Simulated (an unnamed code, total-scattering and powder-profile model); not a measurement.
## A powder scan of Mg2CoS4

Simulated profile: kinematic lines, pseudo-Voigt shape with a Gaussian part from the instrument and a Lorentzian part 0.9λ/(D cos θ) + 4ε tan θ from the sample; no absorption or asymmetry.

Set-up: Co Kα1+Kα2 X-rays, λ = 1.789 Å (Kα1); 5° to 55° in steps of 0.013°; instrument width H² = U tan²θ + V tan θ + W with U = 0.0153, V = -0.00109, W = 0.00966 deg²; strongest peak 3000 counts, Poisson noise, background 1 % of it at low angle. The phase is pure Mg2CoS4. The structure is made up (other elements in a known structure type) and was relaxed with DFT (PBE) in that symmetry; it need not be stable. Peaks picked from the smoothed scan:

```tsv
2θ (°)	height	FWHM (°)
18.147	72.9	0.216
19.910	100.0	0.286
30.331	40.0	0.240
32.979	30.3	0.289
35.994	34.3	0.234
36.776	45.5	0.251
37.987	49.3	0.262
39.813	74.7	0.265
40.424	32.4	0.219
42.102	82.2	0.280
44.379	3.8	0.254
46.000	7.8	0.271
50.259	21.8	0.380
52.089	38.9	0.418
54.809	57.7	0.214
```

Picked widths are read at half the prominence, so those of peaks with close neighbours or at the end of the range are artefacts. Each line has a Kα2 partner, which isn't picked apart here.

Q: What cell do the peaks give, and how far can it be trusted?

On monoclinic axes (1/d² = h²a*² + k²b*² + l²c*² + 2hl a*c* cos β*) the peaks free of neighbours at other d are 18.147° = 001, 30.331° = 110, 35.994° = 4 0 -1, 36.776° = 002, 37.987° = 111, 39.813° = 3 1 -1, 42.102° = 310, 44.379° = 1 1 -2, 46.000° = 3 1 -2. Least squares on the picked positions gives a = 11.5806 Å, b = 3.6260 Å, c = 6.3895 Å, β = 117.42°, r.m.s. 0.0027° in 2θ. The other picked peaks are weak, overlap or lie at the end of the range, and are left out of the fit. Where Kα1 and Kα2 aren't resolved the maximum lies above the Kα1 position, which biases the cell low.

The simulation used a = 11.5867 Å, b = 3.6281 Å, c = 6.3963 Å, β = 117.47° in C2/m, with crystallites of 60 nm and microstrain 0.0002; 23 lines above 0.2 % of the strongest lie in the range and 15 maxima were picked. The fitted edges miss the true ones by up to 0.0068 Å.

All indices obey h+k=2n, so the lattice is C-centred (C). The space group sets no further condition on zones or rows. Absences alone leave C2, Cm and C2/m; intensities must choose among them.

The run (unnamed code, cell relaxation, PBE, spin-polarised, Mg2CoS4, 7 atoms, k-mesh 8×8×5, cutoff 420 eV) took 2.5 min on 4 threads of Arm Neoverse V2, shared host.

[Logs are printed without paths, hosts, clocks, repeated set-up lines and the standing remarks that a program may print on its own settings, such as how far it seeks lower states.]

[A formula made up here can match a known compound.]
